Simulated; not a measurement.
## GaN (model cell, started as NiAs type): phonon inputs changed

Which inputs matter for the phonons of GaN (model cell, started as NiAs type), and which break the run?

Calculated with an electronic-structure code; DFT PBEsol, scalar-relativistic, plane waves, PAW; PAW set soft_1.

The structure was built from a prototype and need not be the compound's stable phase.

**1. The structure**

It takes space group P6_3/mmc (No. 194, hexagonal). The conventional cell has a = 2.969 Å, b = 2.969 Å, c = 5.041 Å, α = 90.00°, β = 90.00°, γ = 120.00°. Ga has 6 N at 2.13 Å nearest. Nearest to N lie 6 Ga at 2.13 Å. Farther neighbours and most contacts between anions are not listed.

As a file:

```cif
data_structure
_symmetry_space_group_name_H-M 'P 1'
_symmetry_Int_Tables_number 1
_cell_length_a 2.9691
_cell_length_b 2.9691
_cell_length_c 5.0411
_cell_angle_alpha 90.000
_cell_angle_beta 90.000
_cell_angle_gamma 120.000
_cell_volume 38.49
loop_
_atom_site_label
_atom_site_type_symbol
_atom_site_fract_x
_atom_site_fract_y
_atom_site_fract_z
_atom_site_occupancy
Ga1 Ga 0.00000 0.00000 0.00000 1
Ga2 Ga 0.00000 0.00000 0.50000 1
N3 N 0.33333 0.66667 0.25000 1
N4 N 0.66667 0.33333 0.75000 1
```

**2. Modes at Γ**

The cell comes from relaxations at this level that are not shown. The zone centre comes first: it holds the modes that light can see, as far as symmetry allows. The response to a homogeneous field gives the Born charges and the dielectric tensor, and its change with displacement the Raman tensors.

Input file input.yaml:

```yaml
crystal:
  lattice:
    - [2.9690603486, 0.0, 0.0]
    - [-1.4845301743, 2.5712816873, 0.0]
    - [0.0, 0.0, 5.0411260807]
  atoms:
    - { symbol: Ga, position: [0.0, 0.0, 0.0] }
    - { symbol: Ga, position: [0.0, 0.0, 0.5] }
    - { symbol: "N", position: [0.3333333333, 0.6666666667, 0.25] }
    - { symbol: "N", position: [0.6666666667, 0.3333333333, 0.75] }
kpoints:
  mp_grid: { grid: [12, 12, 8] }
hamiltonian:
  xc: pbesol
  pseudopotentials: { kind: paw, paw: { folder: soft_1 }, xc_functional: pbe }
scf:
  occupations: { method: fixed }
output:
  eigenvalues: true
phonons:
  method: dfpt
  dielectric: true
  rigid_motions: translations
  raman: true
```

Command:

```
> dft run input.yaml --threads 4 --pin off --max-ram 10240MiB --backend cpu --events-out ev --progress --plain --runs-dir out
```

Numbers of over 12 decimals in the logs are rounded to 6 here.

Log:

```text
Engine: dft, x86_64-unknown-linux-gnu
Pseudopotentials: kind: paw
Pseudopotential: Ga, paw, valence charge 13, recommended cutoff 420 eV (normal), soft_1/Ga.paw
Pseudopotential: N, paw, valence charge 5, recommended cutoff 420 eV (normal), soft_1/N.paw
Functional definition: PBEsol
  exchange = pbesol_x
  correlation = pbesol_c
Crystal: 4 atoms, lattice volume = 38.485 Å³
Basis set: ecut = 420 eV, 737 PW (Γ), exchange–correlation on 40×40×72 points (8 copies of the dense FFT grid, shifted against one another)
Bands: 22, of which v1, the nominal top of the filled ones, is band 18 counted from 1 (17 counted from 0)
Symmetry: 24 space group operations
k-points: 320 of 1152 (irreducible under 2 space group operations, time reversal used)
Non-local potential: Ga, projectors of the file, l = 0: 2, l = 1: 2, l = 2: 3, l = 3: 1
Non-local potential: N, projectors of the file, l = 0: 2, l = 1: 2, l = 2: 1
PAW form: soft (Blöchl's): semilocal exchange-correlation on the pseudo side does not see the compensation charge
PAW frozen core: Ga, regenerated for the run's functional, and the local potential with it (the file was generated under x = pbe(κ = 0.804, μ = 0.219515), c = pbe(β = 0.066725))
PAW frozen core: N, regenerated for the run's functional, and the local potential with it (the file was generated under x = pbe(κ = 0.804, μ = 0.219515), c = pbe(β = 0.066725))
PAW one-centre angular grid: Ga, 590 points (default); XC on 64 Gauss nodes
PAW one-centre angular grid: N, 110 points (default); XC on 64 Gauss nodes
Initial density: superposition of atomic densities (chi_scale 0.1, normalization cell, long waves kept (reshape's long-wave potential 0.00 eV rms))
Initial wavefunctions: pseudopotential atomic-orbital guess
Functional: x = pbesol(κ = 0.804, μ = 0.123457), c = pbesol(β = 0.046)
SCF iter   1: F=—  HF=-8244.196019 eV  |F-HF|=—  |Δ(HF+E_count)|=         —  Δρ=1.06e-1  dr2=2.83e0  ethr=3.10e-3  ⟨swp⟩=4.0  Hψ=24780  notcnv=0  defer=123
preconditioner: auto → none  [insulator: Δε(μ)=2.155 eV  Ē_g=16.953 eV  n_scr=10 (ndim 8)  ℏωp=35.9 eV  f_vac=0.000  ε∞_Penn≈5.5]
SCF iter   2: F=—  HF=-8243.572322 eV  |F-HF|=—  |Δ(HF+E_count)|=   6.24e-1  Δρ=5.52e-2  dr2=5.87e-1  ethr=3.10e-3  ⟨swp⟩=2.0  Hψ=13045  notcnv=0  defer=305
SCF iter   3: F=—  HF=-8243.452869 eV  |F-HF|=—  |Δ(HF+E_count)|=   1.19e-1  Δρ=2.01e-2  dr2=7.39e-2  ethr=1.63e-3  ⟨swp⟩=2.0  Hψ=10352  notcnv=0  defer=578
SCF iter   4: F=—  HF=-8243.443103 eV  |F-HF|=—  |Δ(HF+E_count)|=   9.77e-3  Δρ=1.31e-2  dr2=2.51e-2  ethr=2.05e-4  ⟨swp⟩=2.0  Hψ=14355  notcnv=0  defer=638
SCF iter   5: F=—  HF=-8243.435864 eV  |F-HF|=—  |Δ(HF+E_count)|=   7.24e-3  Δρ=2.87e-3  dr2=1.23e-3  ethr=6.97e-5  ⟨swp⟩=2.0  Hψ=12777  notcnv=0  defer=633
SCF iter   6: F=—  HF=-8243.435539 eV  |F-HF|=—  |Δ(HF+E_count)|=   3.25e-4  Δρ=2.69e-4  dr2=1.05e-5  ethr=3.42e-6  ⟨swp⟩=2.0  Hψ=13320  notcnv=0  defer=630
SCF iter   7: F=—  HF=-8243.435540 eV  |F-HF|=—  |Δ(HF+E_count)|=   3.27e-7  Δρ=1.96e-5  dr2=5.35e-8  ethr=2.91e-8  ⟨swp⟩=2.2  Hψ=12818  notcnv=0
SCF iter   8: F=—  HF=-8243.435540 eV  |F-HF|=—  |Δ(HF+E_count)|=   4.24e-7  Δρ=7.83e-7  dr2=9.51e-11  ethr=1.00e-12  ⟨swp⟩=5.0  Hψ=42094  notcnv=0
SCF iter   9: F=-8243.435540 eV  HF=-8243.435540 eV  |F-HF|=1.82e-12  |Δ(HF+E_count)|=  2.55e-11  Δρ=5.11e-8  dr2=4.71e-13  ethr=1.00e-12  ⟨swp⟩=4.4  Hψ=34189  notcnv=0
SCF 1 converged in 9 iterations: F = -8243.435540 eV  dr2 = 4.71e-13
  greatest PAW one-centre occupation: 0.997 electrons in one spin orbital (limit 2), on the Ga atom at site 1 (counted from 0), in its partial waves of l = 2
DFPT response loops at Γ: preconditioner auto → Resta (q_TF=auto, 2.698 Å⁻¹)  ε∞=7.0 (no band partly filled); β = 1.00, the filter's whole step (`scf.mixing.beta` (0.50) is not read by the response loops at its default; to damp them type it under 1.00, their step now; it binds the ground state too); Broyden in place of MSR1
── the response to a field inside a basis, on 12×12×8 k-points: an SCF that follows is theirs, and a resumed run solves both again ──
Bands: 19, of which v1, the nominal top of the filled ones, is band 18 counted from 1 (17 counted from 0)
k-points: 168
Initial density: handed on by an earlier stage of this run
Initial wavefunctions: pseudopotential atomic-orbital guess (no wavefunctions were taken with the density)
Eigensolver: Dense (168 Hₖ)
SCF iter   1: F=—  HF=-8243.433572 eV  |F-HF|=—  |Δ(HF+E_count)|=         —  Δρ=4.40e-4  dr2=2.34e-5  ethr=1.00e-1
preconditioner: auto → none  [insulator: Δε(μ)=1.429 eV  Ē_g=14.302 eV  n_scr=10 (ndim 8)  ℏωp=35.9 eV  f_vac=0.000  ε∞_Penn≈7.3]
SCF iter   2: F=—  HF=-8243.433568 eV  |F-HF|=—  |Δ(HF+E_count)|=   4.10e-6  Δρ=2.88e-4  dr2=1.23e-5  ethr=6.49e-8
SCF iter   3: F=—  HF=-8243.433571 eV  |F-HF|=—  |Δ(HF+E_count)|=   3.09e-6  Δρ=1.02e-4  dr2=4.30e-6  ethr=3.43e-8
SCF iter   4: F=—  HF=-8243.433568 eV  |F-HF|=—  |Δ(HF+E_count)|=   2.70e-6  Δρ=1.92e-5  dr2=9.38e-8  ethr=1.19e-8
SCF iter   5: F=—  HF=-8243.433568 eV  |F-HF|=—  |Δ(HF+E_count)|=   2.02e-8  Δρ=5.70e-6  dr2=5.60e-9  ethr=2.61e-10
SCF iter   6: F=-8243.433568 eV  HF=-8243.433568 eV  |F-HF|=3.64e-12  |Δ(HF+E_count)|=  2.75e-10  Δρ=3.45e-7  dr2=1.75e-11  ethr=1.55e-11
SCF 1 converged in 6 iterations: F = -8243.433568 eV  dr2 = 1.75e-11
DFPT response loops at Γ: preconditioner auto → Resta (q_TF=auto, 2.698 Å⁻¹)  ε∞=6.5 (no band partly filled); β = 1.00, the filter's whole step (`scf.mixing.beta` (0.50) is not read by the response loops at its default; to damp them type it under 1.00, their step now; it binds the ground state too); Broyden in place of MSR1
DFPT response loops at Γ: mixed as the last ones told, above
WARN: field response: ε∞ stands inside a basis, on 12×12×8 points; the force constants stand on the 12×12×8 k-mesh, whose period is 12.88 times the interband length at k = (0.0000, 0.0000, 0.0000), direct gap 1.724 eV, under 14: take them and everything formed from them as unconverged, and compare with a denser kpoints.mp_grid
SCF converged after 9 iterations
Free energy (F): -8243.435540 eV
Harris-Foulkes:  -8243.435540 eV  (|F-HF|=1.82e-12)
Internal energy: -8243.435540 eV  (E = F + TS)
E sigma→0 (E₀):  -8243.435540 eV
Fermi energy:    12.797996 eV
--- Per-component energies (eV) ---
  E_band       = 75.435230
  E_kinetic    = 481.631886
  E_local      = -2348.977358  (includes V_loc(G=0)·N_el)
  E_nonlocal   = -104.231134
  E_hartree    = 1594.596097
  E_xc         = -242.579161
  E_vxc        = -261.556755  (∫ρ·V_xc dr)
  E_paw        = -4165.264697  (= ΣΔE_a)
  E_vpaw       = -880.624605  (= ΣTr[D̂ρ^β])
  E_aug_tail   = 0.001019  (compensation charges beyond the density's cutoff)
  E_ewald      = -3460.394348
  E_core_change = 1.782156  (= ΣΔE_core)
  E_smearing   = -0.000000  (= −TS)
  E_closure    = -0.000000  (closes the sum)
  Σ components = -8243.435540   (vs F -8243.435540, Δ=0.00e0)
--- Band table (eV; the first three rows and the last of 320) ---
  k-point 0: bands = [... 14 lower, 12.2336, 12.2336, 12.6852, 12.6852, 14.4091, 17.3067, 21.9797, 23.1224]
  k-point 1: bands = [... 14 lower, 12.2555, 12.2555, 12.6725, 12.6725, 14.8784, 17.3395, 21.9030, 23.1398]
  k-point 2: bands = [... 14 lower, 12.3154, 12.3154, 12.6344, 12.6344, 15.7306, 17.3995, 21.7447, 23.2141]
  k-point 319: bands = [... 14 lower, 8.2367, 8.2367, 11.5725, 11.5725, 17.4425, 17.4425, 19.9526, 19.9526]
--- Phonons (Γ-DFPT): 4 representative perturbations + reference, on 320 of 1152 k-points (Σ response iterations 14) ---
  k mesh reduced under 2 symmetry operations, with k and −k counted as one. Each operation leaves every solved perturbation unchanged. A smaller set is not considered because the run solves the response to a homogeneous field
  ASR residual: 2.878e-5 → 0.000e0 eV/Å²; symmetrization residual: 8.470e-6 eV/Å²
  ASR residual per site (eV/Å²): 2.88e-5 2.88e-5 5.48e-6 5.48e-6
  Γ frequencies (cm⁻¹): -19.72 -19.72 0.00 0.00 0.00 203.12 308.92 308.92 404.57 404.57 418.06 597.61
  ε∞ (high-frequency dielectric tensor):
        8.683512     0.000000     0.000000
       -0.000000     8.683512     0.000000
        0.000000     0.000000     9.371983
  softest optical mode at Γ: -19.72 cm⁻¹; the repairs (sum rule, projections) moved no ω² at Γ by more than (1.44 cm⁻¹)²
  Born effective charges Z* (e; rows j = field, columns β = displacement):
    site 0:
         3.45185    0.00000   -0.00000
         0.00000    3.45185   -0.00000
        -0.00000   -0.00000    3.70848
    site 1:
         3.45185    0.00000    0.00000
         0.00000    3.45185    0.00000
         0.00000    0.00000    3.70848
    site 2:
        -3.45185   -0.00000    0.00000
        -0.00000   -3.45185    0.00000
         0.00000    0.00000   -3.70848
    site 3:
        -3.45185   -0.00000    0.00000
        -0.00000   -3.45185    0.00000
         0.00000    0.00000   -3.70848
  Z* charge neutrality: 5.100e-3 e pre-enforcement
  solved inside a basis spanned on kpoints, on 12×12×8 k-points transformed towards the longest dipole: ε∞ is read to err by 2.7e-2, Z* by 1.6e-2 e (field_mesh: kpoints solves on kpoints); Z* is corrected for what the basis lacks
  Raman tensors (in the event stream and the table raman_tensors.tsv): an entry may err by 5.0e-2 Å², one of the second-order susceptibility by 1.5e-19 pm/V (basis, points and sum rule); their sum over the sites missed zero by 2.961e-16 Å² ahead of its enforcement
  optical modes at Γ without the LO–TO term, one row a degenerate level:
      ω (cm⁻¹)  modes    IR ((D/Å)²/amu)  static Raman (Å⁴/amu)  depolarisation
        -19.72      2             0.0000                 0.0000               —
        203.12      1            54.4058                 0.0000               —
        308.92      2            94.2730                 0.0000               —
        404.57      2             0.0000                 0.0489           0.750
        418.06      1             0.0000                 0.0000               —
        597.61      1             0.0000                 0.0000               —
  optical modes at Γ + LO–TO along q̂ = [1.0000, 0.0000, 0.0000]:
      ω (cm⁻¹)  modes    IR ((D/Å)²/amu)  static Raman (Å⁴/amu)  depolarisation
        -19.72      2             0.0000                 0.0000               —
        203.12      1            54.4058                 0.0000               —
        308.92      1            47.1365                 0.0000               —
        404.57      2             0.0000                 0.0489           0.750
        418.06      1             0.0000                 0.0000               —
        597.61      1             0.0000                 0.0000               —
        629.50      1            47.1365                 0.0000               —
  optical modes at Γ + LO–TO along q̂ = [0.0000, 1.0000, 0.0000]:
      ω (cm⁻¹)  modes    IR ((D/Å)²/amu)  static Raman (Å⁴/amu)  depolarisation
        -19.72      2             0.0000                 0.0000               —
        203.12      1            54.4058                 0.0000               —
        308.92      1            47.1365                 0.0000               —
        404.57      2             0.0000                 0.0489           0.750
        418.06      1             0.0000                 0.0000               —
        597.61      1             0.0000                 0.0000               —
        629.50      1            47.1365                 0.0000               —
  optical modes at Γ + LO–TO along q̂ = [0.0000, 0.0000, 1.0000]:
      ω (cm⁻¹)  modes    IR ((D/Å)²/amu)  static Raman (Å⁴/amu)  depolarisation
        -19.72      2             0.0000                 0.0000               —
        308.92      2            94.2730                 0.0000               —
        404.57      2             0.0000                 0.0489           0.750
        418.06      1             0.0000                 0.0000               —
        597.61      1             0.0000                 0.0000               —
        602.48      1            54.4058                 0.0000               —
```

Elapsed: 4.1 min, on 4 threads of AMD EPYC 7R13 (Zen 3), shared host; peak memory 2.7 GiB.

Reading the cycles: dr2 is the Hartree energy of the density residual (eV), the measure of convergence; HF is the Harris–Foulkes estimate of the energy, which meets the free energy F at convergence.

Numbers from this step:

```yaml
gap_on_the_k_mesh: 1.211 eV
volume_per_atom: 9.621 Å³
sum_rule_residual_before_enforcement: 2.88e-5 eV/Å²
miss_of_the_charge_sum_rule: 0.005100 e
estimated_error_of_the_dielectric_tensor: 0.02662
estimated_error_of_the_born_charges: 0.01554 e
point_group: 6/mmm
highest_optical_mode_at_the_zone_centre_no_lo_to_term: 597.6 cm⁻¹
lowest_optical_zone_centre_mode: -19.72 cm⁻¹
mean_high_frequency_dielectric_constant: 8.913
largest_born_charge_third_of_the_trace: 3.537 e
top_of_the_zone_centre_spectrum_with_the_field: 629.5 cm⁻¹
```

Without the LO-TO term. Patterns of degenerate modes are one choice out of their space. The modes at Γ (shares of kinetic energy by element, %) (negative means imaginary):

```tsv
mode	frequency (cm⁻¹)	symmetry	Ga %	N %
1	-19.7	E2u	100	0
2	-19.7	E2u	100	0
3	0.0	acoustic	83	17
4	0.0	acoustic	83	17
5	0.0	acoustic	83	17
6	203.1	A2u	17	83
7	308.9	E1u	17	83
8	308.9	E1u	17	83
9	404.6	E2g	0	100
10	404.6	E2g	0	100
11	418.1	B2u	100	0
12	597.6	B1g	0	100
```

Displacements in mode 1 (-19.7 cm⁻¹), the largest set to 1:
```
Ga1 -0.48  1.00  0.00
Ga2  0.48 -1.00  0.00
N3   0.00  0.00  0.00
N4   0.00  0.00  0.00
```

Displacements in mode 12 (597.6 cm⁻¹), the largest set to 1:
```
Ga1  0.00  0.00  0.00
Ga2  0.00  0.00  0.00
N3   0.00  0.00  1.00
N4   0.00  0.00 -1.00
```

Before it was imposed, the acoustic sum rule was missed by 2.9e-5 eV/Å² and the charge sum rule by 0.0051 e. Small misses are needed for a sound result but don't prove that mesh and cutoff are converged. The lowest optical mode is imaginary, 19.7i cm⁻¹, so the energy falls along it.

The log warns of the k mesh: “the force constants stand on the 12×12×8 k-mesh, whose period is 12.88 times the interband length at k = (0.0000, 0.0000, 0.0000), direct gap 1.724 eV, under 14: take them and everything formed from them as unconverged”.

(Continued in part 2 of 3.)

[Logs are printed without paths, hosts, clocks, repeated set-up lines and the standing remarks that a program may print on its own settings, such as how far it seeks lower states.]

[Hosts, paths, dates, database ids (printed as entryN), source tags and the programs' standing remarks are cut or masked in the printed files.]
